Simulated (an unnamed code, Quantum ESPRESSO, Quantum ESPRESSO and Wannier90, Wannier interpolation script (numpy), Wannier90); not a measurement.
# free-standing triangular Os monolayer, spacing 3.069 A: intrinsic Hall effects

Aim: the intrinsic anomalous Hall and Nernst conductivities of free-standing triangular Os monolayer, spacing 3.069 A, and how far they are converged.

Main program and level: Quantum ESPRESSO and Wannier90; PBE, plane waves, spinors with spin–orbit coupling; Wannier interpolation.

## (1) The structure

The cell holds 1 atom: 1 Os. Its edges and angles: a = 3.069 Å, b = 3.069 Å, c = 14.000 Å, α = 90.0°, β = 90.0°, γ = 120.0°. model lattice. Vacuum lies along c.

 

## (2) Self-consistent run

Without spin–orbit coupling the anomalous Hall conductivity of a collinear magnet vanishes, so the run uses two-component states. It also sets the energy scale for the windows of the Wannier step. With the coupling on, the direction of the moments lowers the symmetry and decides which components may be finite.

Starting order: parallel moments, majority spin along (0.00, 0.00, 1.00).

Input file scf.in:

```
&control
  calculation = 'scf', prefix = 'w', outdir = './tmp', pseudo_dir = './pseudo'
/
&system
  ibrav = 0, nat = 1, ntyp = 1
  ecutwfc = 63
  occupations = 'smearing', smearing = 'fd', degauss = 0.003675
  nbnd = 29
  noncolin = .true., lspinorb = .true.
  starting_magnetization(1) = 0.094, angle1(1) = 0.0000, angle2(1) = 0.0000
/
&electrons
  conv_thr = 1e-09, mixing_beta = 0.4, mixing_mode = 'plain', electron_maxstep = 100
/
CELL_PARAMETERS angstrom
 3.06900000 0.00000000 0.00000000
 -1.53450000 2.65783200 0.00000000
 0.00000000 0.00000000 14.00000000
ATOMIC_SPECIES
 Os 1.0 Os.upf
ATOMIC_POSITIONS crystal
 Os 0.00000000 0.00000000 0.50000000
K_POINTS automatic
 8 8 1 0 0 0
```

Command:

```console
$ OMP_NUM_THREADS=1 mpirun -n 2 pw.x -nk 2 -in scf.in > scf.out
```

The program printed:

```text
[excerpt: banner, timings and solver notes left out]
Program PWSCF v.7.5 starts
     bravais-lattice index     =            0
     lattice parameter (alat)  =       5.7996  a.u.
     unit-cell volume          =     770.6356 (a.u.)^3
     number of atoms/cell      =            1
     number of atomic types    =            1
     number of electrons       =        16.00
     number of Kohn-Sham states=           29
     kinetic-energy cutoff     =      63.0000  Ry
     charge density cutoff     =     252.0000  Ry
     scf convergence threshold =      1.0E-09
     mixing beta               =       0.4000
     number of iterations used =            8  plain     mixing
     Exchange-correlation= PBE
                           (   1   4   3   4   0   0   0)
     Noncollinear calculation with spin-orbit
     celldm(1)=   5.799569  celldm(2)=   0.000000  celldm(3)=   0.000000
     celldm(4)=   0.000000  celldm(5)=   0.000000  celldm(6)=   0.000000
     crystal axes: (cart. coord. in units of alat)
               a(1) = (   1.000000   0.000000   0.000000 )
               a(2) = (  -0.500000   0.866025   0.000000 )
               a(3) = (   0.000000   0.000000   4.561746 )
     reciprocal axes: (cart. coord. in units 2 pi/alat)
               b(1) = (  1.000000  0.577350 -0.000000 )
               b(2) = (  0.000000  1.154701  0.000000 )
               b(3) = (  0.000000 -0.000000  0.219214 )
     PseudoPot. # 1 for Os read from file:
     ./pseudo/Os.upf
     Pseudo is Norm-conserving + core correction, Zval = 16.0
     Generated using ONCVPSP code by D. R. Hamann
     atomic species   valence    mass     pseudopotential
     Os               16.00     1.00000     Os( 1.00)
     24 Sym. Ops., with inversion, found
   Cartesian axes
     site n.     atom                  positions (alat units)
         1        Os     tau(   1) = (   0.0000000   0.0000000   2.2808732  )
     number of k points=    10  Fermi-Dirac smearing, width (Ry)=  0.0037
                       cart. coord. in units 2pi/alat
        k(    1) = (   0.0000000   0.0000000   0.0000000), wk =   0.0156250
        k(    2) = (   0.0000000   0.1443376   0.0000000), wk =   0.0937500
        k(    3) = (   0.0000000   0.2886751   0.0000000), wk =   0.0937500
        k(    4) = (   0.0000000   0.4330127   0.0000000), wk =   0.0937500
        k(    5) = (   0.0000000  -0.5773503   0.0000000), wk =   0.0468750
        k(    6) = (   0.1250000   0.2165063   0.0000000), wk =   0.0937500
        k(    7) = (   0.1250000   0.3608439   0.0000000), wk =   0.1875000
        k(    8) = (   0.1250000   0.5051815   0.0000000), wk =   0.1875000
[... cut ...]
          k = 0.1250 0.3608 0.0000 (  6502 PWs)   bands (ev):
   -87.2362 -86.4035 -55.2969 -55.1004 -43.3848 -43.3212 -42.5731 -42.4596
    -4.5796  -3.9473  -3.4853  -3.2612  -2.9730  -2.5561  -2.1273  -1.9659
    -0.6757  -0.6387  -0.2823   0.4587   3.2107   4.0019   5.6277   5.7844
     6.9026   7.0895   7.2054   7.3942   7.8019
          k = 0.1250 0.5052 0.0000 (  6511 PWs)   bands (ev):
   -87.2336 -86.4008 -55.3079 -55.1094 -43.4271 -43.3320 -42.5797 -42.5007
    -4.6472  -3.9521  -3.7593  -2.8569  -2.3515  -2.1983  -1.6802  -0.9689
    -0.6927  -0.3928   1.2019   1.9738   4.1093   4.6942   5.0282   5.7220
     7.5422   7.6969   8.3012   8.5796   9.0602
          k = 0.2500 0.4330 0.0000 (  6501 PWs)   bands (ev):
   -87.2335 -86.4008 -55.3078 -55.1093 -43.4260 -43.3304 -42.5812 -42.5026
    -3.7707  -3.6027  -3.1525  -3.0535  -2.7903  -2.5688  -2.2834  -2.1567
    -1.0345  -0.4210   1.3689   2.2023   4.7852   5.2376   5.8184   6.1228
     7.2501   7.4030   8.0737   8.4219   8.7602
          k = 0.2500 0.5774 0.0000 (  6490 PWs)   bands (ev):
   -87.2324 -86.3997 -55.3123 -55.1130 -43.4427 -43.3339 -42.5848 -42.5208
    -3.7822  -3.5626  -3.1384  -2.7471  -2.6253  -2.5365  -2.0395  -1.7461
    -1.3334  -0.3093   2.7516   3.6032   3.8344   4.4541   6.0534   6.6229
     7.3620   7.4274   8.7765   9.0599   9.4679
     the Fermi energy is    -1.2204 ev
!    total energy              =    -202.43901206 Ry
     estimated scf accuracy    <          7.9E-10 Ry
     smearing contrib. (-TS)   =      -0.00050948 Ry
     internal energy E=F+TS    =    -202.43850259 Ry
     The total energy is F=E-TS. E is the sum of the following terms:
     one-electron contribution =    -430.44791857 Ry
     hartree contribution      =     211.48604757 Ry
     xc contribution           =     -40.97670104 Ry
     ewald contribution        =      57.50006945 Ry
     total magnetization       =     0.00     0.00     2.08 Bohr mag/cell
     absolute magnetization    =     2.12 Bohr mag/cell
     convergence has been achieved in  12 iterations
     XML data file, charge density, pseudopotentials, collected wavefunctions
     Called by init_run:
     Called by electrons:
     Called by c_bands:
     Called by *egterg:
     Called by h_psi:
                                        0.00s GPU  (     278 calls)
     General routines
     Parallel routines
=------------------------------------------------------------------------------=
   JOB DONE.
=------------------------------------------------------------------------------=
=------------------------------------------------------------------------------=
   JOB DONE.
=------------------------------------------------------------------------------=
```

It took 48 s on 2 MPI ranks of Arm Neoverse V1, shared host.

Numbers from this step:

```yaml
fermi_energy: -1.220 eV
magnetization: 0, 0, 2.08 μB
absolute_magnetization: 2.12 μB
```

Spin moment in the sphere by atom:

```csv
atom,x (μB),y (μB),z (μB),size
Os1,0.00,0.00,1.78,1.78
```

The run ends ferromagnetic, in the typed pattern.

## (3) Reference path

A path that lies mostly off the mesh serves as the test of the interpolation.

Input file bands.in:

```
&control
  calculation = 'bands', prefix = 'w', outdir = './tmp', pseudo_dir = './pseudo', verbosity = 'low'
/
&system
  ibrav = 0, nat = 1, ntyp = 1
  ecutwfc = 63
  occupations = 'smearing', smearing = 'fd', degauss = 0.003675
  nbnd = 29
  noncolin = .true., lspinorb = .true.
  starting_magnetization(1) = 0.094, angle1(1) = 0.0000, angle2(1) = 0.0000
/
&electrons
  conv_thr = 1e-09, mixing_beta = 0.4, mixing_mode = 'plain', electron_maxstep = 100, diago_full_acc = .true.
/
CELL_PARAMETERS angstrom
 3.06900000 0.00000000 0.00000000
 -1.53450000 2.65783200 0.00000000
 0.00000000 0.00000000 14.00000000
ATOMIC_SPECIES
 Os 1.0 Os.upf
ATOMIC_POSITIONS crystal
 Os 0.00000000 0.00000000 0.50000000
K_POINTS crystal_b
4
 0.00000000 0.00000000 0.00000000 10
 0.50000000 0.00000000 0.00000000 10
 0.33333333 0.33333334 0.00000000 10
 0.00000000 0.00000000 0.00000000 10
```

Command:

```console
$ OMP_NUM_THREADS=1 mpirun -n 2 pw.x -nk 2 -in bands.in > bands.out
```

The program printed:

```text
[excerpt: banner, timings and solver notes left out]
[banner, memory and clock lines left out]
     bravais-lattice index     =            0
     lattice parameter (alat)  =       5.7996  a.u.
     unit-cell volume          =     770.6356 (a.u.)^3
     number of atoms/cell      =            1
     number of atomic types    =            1
     number of electrons       =        16.00
     number of Kohn-Sham states=           29
     kinetic-energy cutoff     =      63.0000  Ry
     charge density cutoff     =     252.0000  Ry
     Exchange-correlation= PBE
[...]
-1.2400  -1.0638  -0.4301   0.0475   0.1231   0.8484   3.4765   3.6305
     4.5065   4.6530   5.1373   5.3645   7.9669
          k = 0.0000 0.0000 0.0000 (  6577 PWs)   bands (ev):
   -87.2442 -86.4117 -55.2643 -55.0740 -43.2904 -43.2575 -42.5521 -42.3331
    -6.9088  -6.3798  -3.5627  -3.2534  -2.4377  -2.3513  -2.2576  -1.4823
    -1.0776  -1.0382  -0.2318  -0.1999   0.3284   0.4053   3.4090   3.5629
     4.4236   4.5656   5.0726   5.3013   7.8824
     XML data file, pseudopotentials, collected wavefunctions
                                        0.00s GPU  (     763 calls)
                                        0.00s GPU  (     763 calls)
```

Elapsed: 74 s, on 2 MPI ranks; 2.5 min of CPU time.

## (4) Non-self-consistent run

This interface needs every point of a uniform mesh, without symmetry, and many empty states for the outer window.

Input file nscf.in:

```
&control
  calculation = 'nscf', prefix = 'w', outdir = './tmp', pseudo_dir = './pseudo', verbosity = 'low'
/
&system
  ibrav = 0, nat = 1, ntyp = 1
  ecutwfc = 63
  occupations = 'smearing', smearing = 'fd', degauss = 0.003675
  nbnd = 89
  noncolin = .true., lspinorb = .true.
  starting_magnetization(1) = 0.094, angle1(1) = 0.0000, angle2(1) = 0.0000
  nosym = .true., noinv = .true.
/
&electrons
  conv_thr = 1e-09, mixing_beta = 0.4, mixing_mode = 'plain', electron_maxstep = 100, diago_full_acc = .true.
/
CELL_PARAMETERS angstrom
 3.06900000 0.00000000 0.00000000
 -1.53450000 2.65783200 0.00000000
 0.00000000 0.00000000 14.00000000
ATOMIC_SPECIES
 Os 1.0 Os.upf
ATOMIC_POSITIONS crystal
 Os 0.00000000 0.00000000 0.50000000
K_POINTS crystal
25
 0.0000000000 0.0000000000 0.0000000000 0.04000000
 0.0000000000 0.2000000000 0.0000000000 0.04000000
 0.0000000000 0.4000000000 0.0000000000 0.04000000
 ... (the rest of the uniform mesh)
```

Command:

```console
$ OMP_NUM_THREADS=1 mpirun -n 2 pw.x -nk 2 -in nscf.in > nscf.out
```

The program printed:

```text
[excerpt: banner, timings and solver notes left out]
[banner, memory and clock lines left out]
     bravais-lattice index     =            0
     lattice parameter (alat)  =       5.7996  a.u.
     unit-cell volume          =     770.6356 (a.u.)^3
     number of atoms/cell      =            1
     number of atomic types    =            1
     number of electrons       =        16.00
     number of Kohn-Sham states=           89
     kinetic-energy cutoff     =      63.0000  Ry
     charge density cutoff     =     252.0000  Ry
[...]
18.8809  18.9971  19.0415  19.1965  19.2709  19.5539  19.6586  19.9340
    20.2864  20.7468  21.1989  21.7350  22.4233  22.6740  22.9493  23.1714
    23.5228  23.5697  23.6482  23.9063  24.1499  24.1832  24.9127  25.1837
    25.2954  25.4859  25.9167  26.2609  26.2865  26.6986  27.1156  27.3448
    27.8409
     the Fermi energy is    -1.1594 ev
     (compare with:    -1.2204 eV, computed in scf)
     XML data file, pseudopotentials, collected wavefunctions
                                        0.00s GPU  (     722 calls)
                                        0.00s GPU  (     722 calls)
```

It took 4.6 min on 2 MPI ranks.

## (5) The interface to Wannier90

Overlaps between neighbouring points give spreads and the position operator; the spin matrices serve the spin current.

Input file pw2wan.in:

```
&inputpp
  outdir = './tmp', prefix = 'w', seedname = 'w'
  write_mmn = .true., write_amn = .true., write_spn = .true., spn_formatted = .true.
/
```

Command:

```console
$ OMP_NUM_THREADS=1 mpirun -n 2 pw2wannier90.x -in pw2wan.in > pw2wannier90.out
```

The program printed:

```text
[excerpt: banner, timings and solver notes left out]
[banner, memory and clock lines left out]
     Reading nscf_save data
     ./tmp/w.save/
     IMPORTANT: XC functional enforced from input :
     Exchange-correlation= PBE
                           (   1   4   3   4   0   0   0)
     Any further DFT definition will be discarded
     Please, verify this is what you really want
     Reading collected, re-writing distributed wavefunctions
      Spin CASE ( non-collinear )
  Wannier mode is: standalone
  -----------------
  *** Reading nnkp
  -----------------
[...]
0.000000    0.000000    2.280873  1  1  1    1.000000
[... cut ...]
  *** Compute  A projections
  Number of local k points =       25
  AMN calculated
  ---------------
  *** Compute  M
  ---------------
  Number of local k points =       25
  MMN calculated
  ------------------
  *** Compute  Spin
  ------------------
  Number of local k points =       25
  SPIN calculated
  *** Orbital terms are not computed
  *** SHC terms are not computed
  ----------------
  *** Write bands
  ----------------
  *** Plot info is not printed
  *** Parity info is not printed
  ------------
  *** Stop pp
  ------------
     Internal routines:
     Internal routines:
```

The job ended after 43 s (2 MPI ranks; 85 s of CPU time).

## (6) A changed input

This run tests a mistake that is easy to make.

Input file w.win:

```
num_wann = 18
num_bands = 81
exclude_bands = 1-8
dis_win_max = 26.43
dis_froz_max = 1.78
dis_num_iter = 200
dis_conv_tol = 1e-7
dis_mix_ratio = 0.8
num_iter = 200
conv_tol = 1e-6
conv_window = 4
num_print_cycles = 50
guiding_centres = true
spinors = true
spn_formatted = true
write_u_matrices = true
dis_froz_maximum = 20
begin projections
f=0.000000,0.000000,0.500000:s;p;d
end projections
begin unit_cell_cart
ang
 3.06900000 0.00000000 0.00000000
 -1.53450000 2.65783200 0.00000000
 0.00000000 0.00000000 14.00000000
end unit_cell_cart
begin atoms_frac
Os 0.00000000 0.00000000 0.50000000
end atoms_frac
mp_grid = 5 5 1
begin kpoints
 0.0000000000 0.0000000000 0.0000000000
 0.0000000000 0.2000000000 0.0000000000
 0.0000000000 0.4000000000 0.0000000000
 ... (the rest of the uniform mesh)
end kpoints
```

Command:

```console
$ OMP_NUM_THREADS=1 wannier90.x w > wannier90_bad.out
```

The program printed:

```text
[excerpt: banners, tables of k-points and intermediate centres left out]
The following section of file w.win contained unrecognised keywords
 dis_froz_maximum = 20
 Exiting.......
 Unrecognised keyword(s) in input file, see also output file
 (rank: 0)
```

Hardware: 1 MPI rank.

The input was rejected at the start.

The program's message: “Unrecognised keyword(s) in input file, see also output file”

A key was misspelt on purpose.

Wannier90 stops at any keyword that it doesn't know. The line has to be spelt as in its list of keywords or removed.

## (7) Subspace and localisation

Wannier90 first disentangles the subspace, then fixes the gauge.

w.win: that of step 6 with these lines changed.

```diff
@@ -16,3 +16,2 @@
 write_u_matrices = true
-dis_froz_maximum = 20
 begin projections
```

Command:

```console
$ OMP_NUM_THREADS=1 mpirun -n 2 wannier90.x w > wannier90.out
```

The program printed:

```text
[excerpt: banners, tables of k-points and intermediate centres left out]
                                    SYSTEM
                                    ------
                              Lattice Vectors (Ang)
                    a_1     3.069000   0.000000   0.000000
                    a_2    -1.534500   2.657832   0.000000
                    a_3     0.000000   0.000000  14.000000
                   Unit Cell Volume:     114.19641  (Ang^3)
                        Reciprocal-Space Vectors (Ang^-1)
                    b_1     2.047307   1.182013  -0.000000
                    b_2     0.000000   2.364027   0.000000
                    b_3     0.000000  -0.000000   0.448799
 *----------------------------------------------------------------------------*
 |   Site       Fractional Coordinate          Cartesian Coordinate (Ang)     |
 +----------------------------------------------------------------------------+
 | os   1   0.00000   0.00000   0.50000   |    0.00000   0.00000   7.00000    |
 *----------------------------------------------------------------------------*
                                ------------
                                K-POINT GRID
                                ------------
             Grid size =  5 x  5 x  1      Total points =   25
 *---------------------------------- MAIN ------------------------------------*
 |  Number of Wannier Functions               :                18             |
 |  Number of Objective Wannier Functions     :                18             |
 |  Number of input Bloch states              :                81             |
 |  Output verbosity (1=low, 5=high)          :                 1             |
[... cut ...]
 +---------------------------------------------------------------------+<-- DIS
[... further iterations ...]
             <<<      Delta < 1.000E-07  over  3 iterations     >>>
             <<< Disentanglement convergence criteria satisfied >>>
        Final Omega_I    18.57364609 (Ang^2)
 +----------------------------------------------------------------------------+
 Writing checkpoint file w.chk... done
 *------------------------------- WANNIERISE ---------------------------------*
[... further iterations ...]
 Initial State
[... further iterations ...]
    100    -0.295E-02     0.0563229134       23.6703661476       3.61  <-- CONV
    150    -0.574E-03     0.0260721561       23.6173456150       3.89  <-- CONV
    200    -0.401E-03     0.0189044431       23.5941918953       4.18  <-- CONV
 Final State
  WF centre and spread    1  (  0.274733,  0.443286,  6.374819 )     1.48098713
  WF centre and spread    2  ( -0.430219, -0.356239,  6.400325 )     1.37469963
  WF centre and spread    3  (  0.274718,  0.456614, -6.388507 )     1.47964297
  WF centre and spread    4  ( -0.411821, -0.373641, -6.402294 )     1.37425555
  WF centre and spread    5  ( -0.530360,  0.114819,  6.508109 )     1.41727556
  WF centre and spread    6  (  0.550615, -0.123721, -6.402488 )     1.37435373
  WF centre and spread    7  (  0.103982, -0.533131,  6.393698 )     1.47966079
  WF centre and spread    8  ( -0.158662,  0.540785, -6.434424 )     1.36979724
  WF centre and spread    9  ( -0.023281,  0.109403,  6.999335 )     1.01349047
  WF centre and spread   10  ( -0.206038,  0.055792, -6.998588 )     1.08455435
  WF centre and spread   11  ( -0.528671,  0.101781, -6.495277 )     1.42177168
  WF centre and spread   12  (  0.541823, -0.133947,  6.396318 )     1.37443224
  WF centre and spread   13  (  0.123817, -0.522601, -6.388909 )     1.47805685
  WF centre and spread   14  ( -0.139353,  0.549064,  6.443489 )     1.36904414
  WF centre and spread   15  (  0.452208, -0.059992,  6.995158 )     1.22160095
  WF centre and spread   16  (  0.076817, -0.344309,  6.996352 )     1.16331929
  WF centre and spread   17  ( -0.145394, -0.112395, -6.998473 )     1.02125422
  WF centre and spread   18  (  0.177263,  0.187087, -6.998684 )     1.09599512
  Sum of centres and spreads (  0.002178, -0.001344, -0.000042 )    23.59419190
         Spreads (Ang^2)       Omega I      =    18.573646092
        ================       Omega D      =     0.013946725
                               Omega OD     =     5.006599079
    Final Spread (Ang^2)       Omega Total  =    23.594191895
 Writing checkpoint file w.chk... done
 *---------------------------------------------------------------------------*
 |                               PLOTTING                                    |
 *---------------------------------------------------------------------------*
 *===========================================================================*
 *===========================================================================*
 All done: wannier90 exiting
```

This step gave:

```
gauge-invariant spread : 18.57 Å²
diagonal spread        : 0.01395 Å²
off-diagonal spread    : 5.007 Å²
total spread           : 23.59 Å²
```

(Part 1 of 3 ends here.)

[Logs and program files are shortened in this print: banners, set-up blocks, solver, clock and traceback lines can be left out without a mark of their own.]

[Logs are printed without paths, hosts, clocks, repeated set-up lines and the standing remarks that a program may print on its own settings, such as how far it seeks lower states.]

[Hosts, paths, dates, database ids (printed as entryN), source tags and the programs' standing remarks are cut or masked in the printed files.]

[Where a cell is said to come from a database of computed structures, the database is the Materials Project.]

[Lattice constants of own cells that a recipe calls measured were typed without a cited source.]
